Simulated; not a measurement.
# Phonon-limited resistivity of AlZn in the L10 ordering

The plan: relax AlZn in the L10 ordering, check its phonons, and, if the lattice is stable, compute its Eliashberg function and ρ(T).

Calculated with an electronic-structure code; DFT PBEsol, scalar-relativistic, plane waves, PAW.

The structure was built from a prototype and need not be the compound's stable phase.

## (1) Set-up

The structure is tetragonal, space group P4/mmm (No. 123). The conventional cell has a = 2.821 Å, b = 2.821 Å, c = 3.989 Å, α = 90.00°, β = 90.00°, γ = 90.00°. Nearest to Al lie 4 Al at 2.82 Å and 8 Zn at 2.82 Å. Nearest to Zn lie 4 Zn at 2.82 Å and 8 Al at 2.82 Å. Farther neighbours are not listed.

## (2) Quick single point

A single point on a coarse mesh shows the starting pressure, whether the crystal is a metal and what a step costs.

Input file input.yaml:

```yaml
crystal:
  lattice:
    - [2.82054, 0.0, 0.0]
    - [0.0, 2.82054, 0.0]
    - [0.0, 0.0, 3.98889]
  atoms:
    - { symbol: Al, position: [0.0, 0.0, 0.0] }
    - { symbol: Zn, position: [0.5, 0.5, 0.5] }
kpoints:
  mp_grid: { grid: [6, 6, 4] }
hamiltonian:
  xc: pbesol
scf:
  occupations: { method: gaussian, width: 0.1 }
output:
  forces: true
  stress: true
  eigenvalues: true
```

On the command line:

```
> dft run input.yaml --threads 4 --pin off --max-ram 8192MiB --backend cpu --events-out ev --progress --plain --runs-dir out
```

Numbers of over 12 decimals in the logs are rounded to 6 here.

Log:

```text
[the first part of the log is left out]
E sigma→0 (E₀):  -3805.354463 eV
Entropy (-TS):   -0.001776 eV (-0.888 meV/atom)
Fermi energy:    9.337451 eV
--- Per-component energies (eV) ---
  E_band       = 43.647949
  E_kinetic    = 153.818866
  E_local      = -1880.061742  (includes V_loc(G=0)·N_el)
  E_nonlocal   = 621.047033
  E_hartree    = 812.083865
  E_xc         = -175.808353
  E_vxc        = -82.570989  (∫ρ·V_xc dr)
  E_paw        = -2241.418362  (= ΣΔE_a)
  E_vpaw       = -392.750950  (= ΣTr[D̂ρ^β])
  E_aug_tail   = -0.000337  (compensation charges beyond the density's cutoff)
  E_ewald      = -1095.831039
  E_core_change = 0.816494  (= ΣΔE_core)
  E_smearing   = -0.001776  (= −TS)
  E_closure    = -0.000000  (closes the sum)
  Σ components = -3805.355351   (vs F -3805.355351, Δ=0.00e0)
--- Forces (eV/Å), atoms counted from 1 ---
  atom   1  Al    -0.00000000    -0.00000000     0.00000000
  atom   2  Zn     0.00000000     0.00000000     0.00000000
  max |Σ_I F_I| component: 3.11e-30 eV/Å
--- Stress (GPa, compression-positive) ---
       -1.191098       0.000000       0.000000
        0.000000      -1.191098       0.000000
        0.000000       0.000000      -7.476824
  P = ⅓ Tr σ = -3.2863 GPa (-32.863 kbar)
--- Band table (eV; the first three rows and the last of 30) ---
  k-point 0: bands = ["-1.4705", "1.4355", "1.5031", "2.0445", "2.0445", "2.2035", "7.2527", "9.2922", "16.0819", "16.0819", "16.6981", "19.9976"]
  k-point 1: bands = ["-0.8779", "1.4424", "1.4837", "2.0330", "2.0330", "2.2041", "4.1131", "13.4799", "16.6925", "16.6925", "16.8820", "20.3512"]
  k-point 2: bands = ["0.7253", "0.7785", "1.4492", "2.0216", "2.0216", "2.0947", "2.2047", "17.1044", "18.2848", "18.2848", "18.5668", "18.6932"]
  k-point 29: bands = ["1.3637", "1.5700", "1.5700", "2.0933", "2.4273", "9.7895", "9.7895", "9.9379", "9.9379", "10.3189", "10.8824", "11.7651"]
```

Elapsed: 1.4 s, on 4 threads of Intel Xeon Platinum 8488C (Sapphire Rapids), shared host; peak memory 0.34 GiB; 1.9 s of CPU time.

Numbers from this step:

* pressure: -3.286 GPa
* volume per atom: 15.87 Å³
* metallic on mesh: yes
* gap on the k-mesh: 0 eV

The start is at -3.3 GPa on this mesh and has no gap.

## (3) Relaxation

Lattice constant and positions set the bands and the force constants, so the cell is relaxed first.

input.yaml, the sections that differ from step 2:

```yaml
kpoints:
  mp_grid: { grid: [10, 10, 8] }
relax:
  adjacent_minimum: "off"
  f_tol: 0.005
  max_steps: 80
  cell: { stress_tol: 0.05 }
# crystal, hamiltonian, scf, output: as in step 2
```

Log:

```text
[...]
Crystal: 2 atoms, lattice volume = 31.733 Å³
Basis set: ecut = 420 eV, 633 PW (Γ), exchange–correlation on 40×40×54 points (8 copies of the dense FFT grid, shifted against one another)
Bands: 12, of which v1, the nominal top of the filled ones, is band 8 counted from 1 (7 counted from 0)
Symmetry: 16 space group operations
[...]
k-points: 105 of 800
[...]
SCF iter   1: F=—  HF=-3805.377229 eV  |F-HF|=—  |Δ(HF+E_count)|=         —  Δρ=1.68e-3  dr2=8.39e-4  ethr=1.77e-3  ⟨swp⟩=5.0  Hψ=7156  notcnv=0
[...]
SCF iter   6: F=-3805.376667 eV  HF=-3805.376667 eV  |F-HF|=2.78e-8  |Δ(HF+E_count)|=   1.39e-7  Δρ=1.56e-5  dr2=4.37e-8  ethr=6.67e-10  ⟨swp⟩=4.2  Hψ=5269  notcnv=0
SCF 1 converged in 6 iterations: F = -3805.376667 eV  dr2 = 4.37e-8
[...]
relax step   1: F+E_penalty+E_count = -3805.37666736 eV  Δ(F+E_penalty+E_count) = +0.000e0 eV  max|allowed force component| = 1.437e-29 eV/Å  Δτ_max = 0.0000 Å  P = -2.931 GPa  Ω = 31.733 Å³  (6 SCF iters, dr2 threshold 1.00e-7 eV, accepted)
Crystal: 2 atoms, lattice volume = 30.541 Å³
Basis set: ecut = 420 eV, 601 PW (Γ), exchange–correlation on 40×40×54 points (8 copies of the dense FFT grid, shifted against one another)
[...]
iter 1 solved again at ethr=3.33e-5 eV; its pass at ethr=3.10e-3 eV (dr2=5.00e-3 eV) is discarded
[...]
SCF iter   5: F=-3805.392169 eV  HF=-3805.392169 eV  |F-HF|=2.85e-8  |Δ(HF+E_count)|=   2.50e-7  Δρ=2.71e-5  dr2=1.73e-7  ethr=1.33e-9  ⟨swp⟩=7.0  Hψ=6921  notcnv=0
SCF 2 converged in 5 iterations: F = -3805.392169 eV  dr2 = 1.73e-7
relax step   2: F+E_penalty+E_count = -3805.39216870 eV  Δ(F+E_penalty+E_count) = -1.550e-2 eV  max|allowed force component| = 6.212e-30 eV/Å  Δτ_max = 0.0000 Å  P = +0.100 GPa  Ω = 30.541 Å³  energy of the carried Pulay correction = +6.699e-4 eV  (5 SCF iters, dr2 threshold 2.00e-7 eV, accepted)
Crystal: 2 atoms, lattice volume = 30.573 Å³
[...]
SCF iter   4: F=-3805.392203 eV  HF=-3805.392203 eV  |F-HF|=3.05e-9  |Δ(HF+E_count)|=   3.59e-8  Δρ=7.55e-6  dr2=1.33e-8  ethr=5.22e-10  ⟨swp⟩=5.0  Hψ=5205  notcnv=0
SCF 3 converged in 4 iterations: F = -3805.392203 eV  dr2 = 1.33e-8
relax step   3: F+E_penalty+E_count = -3805.39220266 eV  Δ(F+E_penalty+E_count) = -3.396e-5 eV  max|allowed force component| = 2.302e-29 eV/Å  Δτ_max = 0.0000 Å  P = +0.010 GPa  Ω = 30.573 Å³  energy of the carried Pulay correction = +6.519e-4 eV  (4 SCF iters, dr2 threshold 7.84e-8 eV, accepted)
[...]
relax step   4: F+E_penalty+E_count = -3805.39220938 eV  Δ(F+E_penalty+E_count) = -6.725e-6 eV  max|allowed force component| = 2.465e-32 eV/Å  Δτ_max = 0.0000 Å  P = -0.001 GPa  Ω = 30.577 Å³  energy of the carried Pulay correction = +6.497e-4 eV  (4 SCF iters, dr2 threshold 6.60e-9 eV, accepted)
[...]
SCF iter   6: F=-3805.391646 eV  HF=-3805.391646 eV  |F-HF|=0.00e0  |Δ(HF+E_count)|=  9.28e-11  Δρ=9.36e-8  dr2=1.14e-12  ethr=1.00e-12  ⟨swp⟩=5.0  Hψ=4739  notcnv=0
SCF 5 converged in 6 iterations: F = -3805.391646 eV  dr2 = 1.14e-12
relax step   5: F+E_penalty+E_count = -3805.39164575 eV  Δ(F+E_penalty+E_count) = +5.636e-4 eV  max|allowed force component| = 1.578e-30 eV/Å  Δτ_max = 0.0000 Å  P = -0.025 GPa  Ω = 30.577 Å³  stress off target by 4.32e-2 GPa  SCF on the basis re-selected at this cell (its energy is not comparable with the rows above)  (6 SCF iters)
basis re-selected at this cell: Δ(F+E_penalty+E_count) = +5.636e-4 eV, ΔP = -0.024 GPa vs the last step (what re-selecting the basis moved, of the pressure what is left beyond the Pulay correction that the steps carried, after the strain that the cell walked since its last selection, with what the two solves' SCF thresholds leave and, on support functions, any second-order correction that the steps lacked; it is no m [...]
SCF converged after 6 iterations
Free energy (F): -3805.391646 eV
[...]
Internal energy: -3805.386668 eV  (E = F + TS)
E sigma→0 (E₀):  -3805.389157 eV
Entropy (-TS):   -0.004978 eV (-2.489 meV/atom)
Fermi energy:    9.832711 eV
[...]
--- Stress (GPa, compression-positive) ---
       -0.015493       0.000000       0.000000
        0.000000      -0.015493       0.000000
        0.000000       0.000000      -0.043202
  P = ⅓ Tr σ = -0.0247 GPa (-0.247 kbar)
--- Band table (eV; the first three rows and the last of 105) ---
  k-point 0: bands = [... 4 lower, 2.4412, 2.6092, 7.9112, 10.2182, 16.4137, 16.4137, 17.0823, 20.5207]
  k-point 1: bands = [... 4 lower, 2.4368, 2.6095, 6.5101, 11.8921, 16.5780, 16.5780, 17.1373, 20.6255]
  k-point 2: bands = [... 4 lower, 2.4263, 2.6101, 4.6473, 14.5753, 17.0658, 17.0658, 17.2824, 20.9287]
  k-point 104: bands = [... 4 lower, 2.8418, 10.2878, 10.2878, 10.2943, 10.2943, 10.6206, 11.4834, 12.3043]
--- Relaxed structure (4 steps of the walk, 4 accepted, 1 SCFs on fresh bases) ---
  F+E_penalty+E_count = -3805.39164575 eV   max|allowed force component| = 1.578e-30 eV/Å   (the final SCF, on the basis selected at the relaxed cell)
  cell:  # Å, volume = 30.5768 Å³
    - [2.809563, 0, 0.0]
    - [0, 2.809563, 0.0]
    - [0.0, 0.0, 3.873597]
  atoms:
    - { symbol: Al, position: [0, 0, 0.0] }
    - { symbol: Zn, position: [0.5, 0.5, 0.500000] }
```

The job ended after 2.6 s (4 threads; peak memory 0.42 GiB).

Step by step:

```csv
step,energy less that of the first step (eV),largest force component (eV/Å),pressure (GPa),volume (Å³)
1,0.0000,0.0000,-2.93,31.73
2,-0.0155,0.0000,0.10,30.54
3,-0.0155,0.0000,0.01,30.57
4,-0.0155,0.0000,0.00,30.58
5*,-0.0150,0.0000,-0.02,30.58
```

Relaxation steps marked * repeat the geometry before them on a plane-wave basis chosen anew for their cell, so energy and pressure can jump there.

The run keeps the 16 symmetry operations that it works with, so distortions that break them were not tested.

```csv
"conventional cell, symmetrised",before,after,change
a (Å),2.821,2.810,-0.4 %
b (Å),2.821,2.810,-0.4 %
c (Å),3.989,3.874,-2.9 %
volume (Å³/atom),15.87,15.29,-3.6 %
```

Final coordinates:

```xyz
2
Lattice="2.8096 0.0000 0.0000 0.0000 2.8096 0.0000 0.0000 0.0000 3.8736" Properties=species:S:1:pos:R:3 pbc="T T T"
Al    0.0000    0.0000    0.0000
Zn    1.4048    1.4048    1.9368
```

This step gave:

* pressure: -0.02473 GPa
* volume per atom: 15.29 Å³

The largest force is now zero by symmetry and the largest stress component 0.043 GPa.

## (4) Relaxing tightly for phonons

No force is left; the cell is relaxed once more with another smearing and tight thresholds.

input.yaml, the sections that differ from step 3:

```yaml
crystal:
  lattice:
    - [2.8095630772, 0.0, 0.0]
    - [0.0, 2.8095630772, 0.0]
    - [0.0, 0.0, 3.8735969992]
  atoms:
    - { symbol: Al, position: [0.0, 0.0, 0.0] }
    - { symbol: Zn, position: [0.5, 0.5, 0.5] }
scf:
  occupations: { method: methfessel_paxton, width: 0.2 }
relax:
  adjacent_minimum: "off"
  f_tol: 0.001
  max_steps: 60
  cell: { stress_tol: 0.01 }
# kpoints, hamiltonian, output: as in step 3
```

Log:

```text
[the first part of the log is left out]
  E_xc         = -176.385564
  E_vxc        = -83.315136  (∫ρ·V_xc dr)
  E_paw        = -2241.174801  (= ΣΔE_a)
  E_vpaw       = -392.257202  (= ΣTr[D̂ρ^β])
  E_aug_tail   = -0.000357  (compensation charges beyond the density's cutoff)
  E_ewald      = -1113.283332
  E_core_change = 0.816494  (= ΣΔE_core)
  E_smearing   = -0.002216  (= −TS)
  E_closure    = -0.000000  (closes the sum)
  Σ components = -3805.390213   (vs F -3805.390213, Δ=0.00e0)
[...]
--- Stress (GPa, compression-positive) ---
       -0.003183      -0.000000      -0.000000
       -0.000000      -0.003183      -0.000000
       -0.000000      -0.000000      -0.006088
  P = ⅓ Tr σ = -0.0042 GPa (-0.042 kbar)
--- Band table (eV; the first three rows and the last of 105) ---
[...]
--- Relaxed structure (3 steps of the walk, 3 accepted, 1 SCFs on fresh bases) ---
[...]
cell:  # Å, volume = 30.5668 Å³
    - [2.811506, 0, 0]
    - [0, 2.811506, 0]
    - [0, 0, 3.866985]
  atoms:
    - { symbol: Al, position: [0, 0, 0] }
    - { symbol: Zn, position: [0.5, 0.5, 0.5] }
```

It took 2 s on 4 threads; peak memory 0.42 GiB.

Relaxation path:

```csv
step,energy less that of the first step (eV),largest force component (eV/Å),pressure (GPa),volume (Å³)
1,0.0000,0.0000,-0.04,30.58
2,0.0000,0.0000,0.00,30.57
3,0.0000,0.0000,0.00,30.57
4,0.0000,0.0000,0.00,30.57
```

The log counts 1 steps on a newly chosen plane-wave basis, not all of them marked here; energy and pressure can jump at such steps.

```csv
"conventional cell, symmetrised",before,after,change
a (Å),2.810,2.812,+0.1 %
b (Å),2.810,2.812,+0.1 %
c (Å),3.874,3.867,-0.2 %
volume (Å³/atom),15.29,15.28,-0.0 %
```

The relaxed structure:

```cif
data_structure
_symmetry_space_group_name_H-M 'P 1'
_symmetry_Int_Tables_number 1
_cell_length_a 2.8115
_cell_length_b 2.8115
_cell_length_c 3.8670
_cell_angle_alpha 90.000
_cell_angle_beta 90.000
_cell_angle_gamma 90.000
_cell_volume 30.57
loop_
_atom_site_label
_atom_site_type_symbol
_atom_site_fract_x
_atom_site_fract_y
_atom_site_fract_z
_atom_site_occupancy
Al1 Al 0.00000 0.00000 0.00000 1
Zn2 Zn 0.50000 0.50000 0.50000 1
```

Numbers from this step:

```yaml
pressure: -0.004151 GPa
volume_per_atom: 15.28 Å³
```

The largest force is now zero by symmetry and the largest stress component 0.0061 GPa, small enough for phonons.

## (5) Phonons by linear response: q 2×2×1, k 6×6×4

Couplings are defined for a stable lattice alone, so phonons come first.

Input file input.yaml:

```yaml
crystal:
  lattice:
    - [2.8115060781, 0.0, 0.0]
    - [0.0, 2.8115060781, 0.0]
    - [0.0, 0.0, 3.8669850604]
  atoms:
    - { symbol: Al, position: [0.0, 0.0, 0.0] }
    - { symbol: Zn, position: [0.5, 0.5, 0.5] }
kpoints:
  mp_grid: { grid: [6, 6, 4] }
hamiltonian:
  xc: pbesol
scf:
  occupations: { method: methfessel_paxton, width: 0.2 }
output:
  eigenvalues: true
phonons:
  method: dfpt
  qmesh: [2, 2, 1]
  temperatures: { t_max: 1000, t_step: 50 }
  qpath:
    path:
      - [[0.0, 0.0, 0.0], [0.0, 0.5, 0.0], [0.5, 0.5, 0.0], [0.0, 0.0, 0.0], [0.0, 0.0, 0.5], [0.0, 0.5, 0.5], [0.5, 0.5, 0.5], [0.0, 0.0, 0.5]]
      - [[0.0, 0.5, 0.0], [0.0, 0.5, 0.5]]
      - [[0.5, 0.5, 0.0], [0.5, 0.5, 0.5]]
    npoints: 10
```

Log:

```text
[...]
Crystal: 2 atoms, lattice volume = 30.567 Å³
Basis set: ecut = 420 eV, 601 PW (Γ), exchange–correlation on 40×40×54 points (8 copies of the dense FFT grid, shifted against one another)
Bands: 12, of which v1, the nominal top of the filled ones, is band 8 counted from 1 (7 counted from 0)
Symmetry: 16 space group operations
k-points: 30 of 144
[...]
SCF iter   1: F=—  HF=-3805.386717 eV  |F-HF|=—  |Δ(HF+E_count)|=         —  Δρ=3.45e-3  dr2=3.40e-3  ethr=1.77e-3  ⟨swp⟩=5.0  Hψ=1930  notcnv=0
[...]
SCF iter   9: F=-3805.385254 eV  HF=-3805.385254 eV  |F-HF|=1.82e-12  |Δ(HF+E_count)|=  3.64e-12  S|Δr|=    0.00e0  Δρ=1.05e-8  dr2=2.25e-14  ethr=1.00e-12  ⟨swp⟩=6.1  Hψ=1469  notcnv=0
SCF 1 converged in 9 iterations: F = -3805.385254 eV  dr2 = 2.25e-14
[...]
phonons: the bands overlap, so this run is a metal and interpolates without the dipole-dipole term. If the crystal is really an insulator or semiconductor, its LO-TO splitting is missing
NSCF: frozen V_eff on 30 k-points
[...]
DFPT response loops at q = (0, 0, 0) (fractional): preconditioner auto → Kerker (q_TF=auto, 2.423 Å⁻¹) (partly filled bands, converged f_vac=0.000); β = 1.00, the filter's whole step (`scf.mixing.beta` (0.50) is not read by the response loops under this deck's `scf.mixing.preconditioner`; to damp them name `kerker` or `kerker_dos`, under which they read `scf.mixing.beta`, and type it under 1.00, their step now; both keys bind the ground state too); Broyden in place of MSR1
[...]
SCF converged after 9 iterations
Stability not checked: this state was not tested for a lower state beside it, because cold or Methfessel-Paxton smearing, or corrected tetrahedra, fill the levels in a way that the test cannot read (fill_not_monotonic; see scf.lower_state_search)
Free energy (F): -3805.385254 eV
[...]
Internal energy: -3805.388944 eV  (E = F + TS)
E sigma→0 (E₀):  -3805.386177 eV
Entropy (-TS):   0.003689 eV (1.845 meV/atom)
Fermi energy:    9.871532 eV
[...]
--- Band table (eV; the first three rows and the last of 30) ---
  k-point 0: bands = [... 4 lower, 2.4449, 2.6028, 7.9408, 10.2622, 16.3896, 16.3896, 17.0806, 20.4912]
  k-point 1: bands = [... 4 lower, 2.4297, 2.6037, 4.6705, 14.6283, 17.0438, 17.0438, 17.2842, 20.9044]
  k-point 2: bands = [... 4 lower, 2.4147, 2.5383, 2.6045, 17.5353, 18.8208, 18.8208, 19.0760, 19.0760]
  k-point 29: bands = [... 4 lower, 2.8368, 10.2836, 10.2836, 10.3016, 10.3016, 10.6500, 11.4650, 12.3068]
--- Phonons (Γ-DFPT): 4 representative perturbations + reference (Σ response iterations 14) ---
  ASR residual: 2.708e-5 → 0.000e0 eV/Å²; symmetrization residual: 1.375e-6 eV/Å²
  ASR residual per site (eV/Å²): 2.71e-5 5.34e-6
  Γ frequencies (cm⁻¹): 0.00 0.00 0.00 146.47 146.47 244.29
--- Phonons (arbitrary-q DFPT): 3 irreducible q on the 2×2×1 mesh ---
  q = [0.0000, 0.0000, 0.0000] (star 1, of the zone-centre solve; hermiticity 6.56e-7, symmetrization 4.88e-13): -0.00 0.00 0.00 146.47 146.47 244.29
  q = [0.0000, -0.5000, 0.0000] (star 2, 6 solved perturbations on 48 of 144 k-point pairs; hermiticity 4.74e-9, symmetrization 2.36e-9): 99.71 131.15 136.26 143.17 211.92 311.33
  q = [-0.5000, -0.5000, 0.0000] (star 1, 4 solved perturbations in 156 linear systems a pass and spin channel, the states on 48 of 144 k-point pairs; hermiticity 2.16e-7, symmetrization 1.17e-12): 113.50 115.85 115.85 198.03 317.78 317.78
  sum rule: each row above includes the acoustic sum rule's correction from the zone centre's row sums; it moved no ω² by more than (0.52 cm⁻¹)²
  mesh force constants: q→R imaginary residual 7.71e-42; ASR residual 2.708e-5 → 0.000e0 eV/Å²; symmetrization residual 2.665e-15 eV/Å²
  interpolated dispersion: 93 rows × 6 modes
  density of states and harmonic sums: on the 22×22×16 q-mesh, interpolated from the force constants of a 2×2×1 supercell (no non-analytic term)
  largest difference from the sums on the solved wave vectors: F 1.30e-1 eV, S 1.95e-4 and C_V 6.46e-5 eV/K
  zero-point energy: 0.062794 eV/cell   skipped modes (ω ≤ 0): 3   left out of the sums: 6.46e-5 of the cell's modes: C_V's classical limit lies that fraction below 3 k_B per atom; for a crystal, a wire or a layer, F and S can be off by more, and a phonons.interpolated_qmesh denser along its periods is the remedy for the sampling
```

The job ended after 4.6 s (4 threads; peak memory 0.47 GiB).

Numbers from this step:

* zero point energy: 0.06279 eV/cell
* share of imaginary modes in the plain interpolation between solved wavevectors: 0
* highest frequency, solved or plainly interpolated: 317.8 cm⁻¹
* Debye temperature (second moment): 339 K

Solved on the 2×2×1 mesh alone; all other wavevectors are interpolated, and an axis with one point has no dispersion of its own. The phonon branches at the labelled points (cm⁻¹):

```csv
point,branch 1,branch 2,branch 3,branch 4,branch 5,branch 6
Γ,0,0,0,146,146,244
halfway,64,88,111,142,232,239
X,100,131,136,143,212,311
halfway,109,117,125,205,250,314
M,114,116,116,198,318,318
halfway,91,105,115,220,239,249
Γ,0,0,0,146,146,244
halfway,50,50,84,138,138,230
Z,79,79,123,123,132,206
halfway,90,116,127,134,209,237
R,100,131,136,143,212,311
halfway,124,125,144,205,235,309
A,114,144,144,198,306,306
halfway,120,120,130,207,236,236
Z,79,79,123,123,132,206
jump to X,100,131,136,143,212,311
halfway,100,131,136,143,212,311
R,100,131,136,143,212,311
jump to M,114,116,116,198,318,318
halfway,114,130,130,198,312,312
A,114,144,144,198,306,306
```

The phonon branches as a text plot (rows in cm⁻¹):

```
    311 |     **********                ********        *********
    298 |          *   **              *      * *
    285 |    *          *                    *   *
    271 |
    258 |   *                         *     *     *
    245 |**       *      *  ****
    232 |  **             **    *                  *
    218 |  * *** *       **      *                      *****
    205 |       ****  *** *       ************  ********
    192 |           **     *                  **             ****
    179 |       *          *        *                *
    166 | *                 *
    152 |**                  **           *           *
    139 |  ******              **   **************   ** *****  **
    126 |   *******              ********  **    ****  ****** *
    113 |    *   **********      *         * ****   *        ****
     99 |  ** ***        * *        *******          *  *****
     86 |    *           **     *  ***                **
     73 |  **             ***    **
     60 | *                *
     46 |  *                ** **
     33 |**                    *
     20 |*                   **
      7 |                     *
         Γ     X     M        Γ   Z     R      A      Z|X  R|M  A
```

Lowest modes at the softest wavevector of the mesh. The modes at q = (0.000, 0.500, 0.000) (shares of kinetic energy by element, %):

```csv
mode,frequency (cm⁻¹),Al %,Zn %
1,99.7,0,100
2,131.2,100,0
3,136.3,0,100
4,143.2,0,100
5,211.9,100,0
6,311.3,100,0
```

Displacements in mode 1 (99.7 cm⁻¹), the largest set to 1, in the home cell:
```
Al1 0.00 0.00 0.00
Zn2 1.00 0.00 0.00
```

Displacements in mode 5 (211.9 cm⁻¹), the largest set to 1, in the home cell:
```
Al1 0.00 0.00 1.00
Zn2 0.00 0.00 0.00
```

Among the solved wavevectors the lowest mode, translations apart, is 99.7 cm⁻¹, so these are real on this k mesh.

(Continued in part 2 of 3.)

[Logs are printed without paths, hosts, clocks, repeated set-up lines and the standing remarks that a program may print on its own settings, such as how far it seeks lower states.]

[Hosts, paths, dates, database ids (printed as entryN), source tags and the programs' standing remarks are cut or masked in the printed files.]
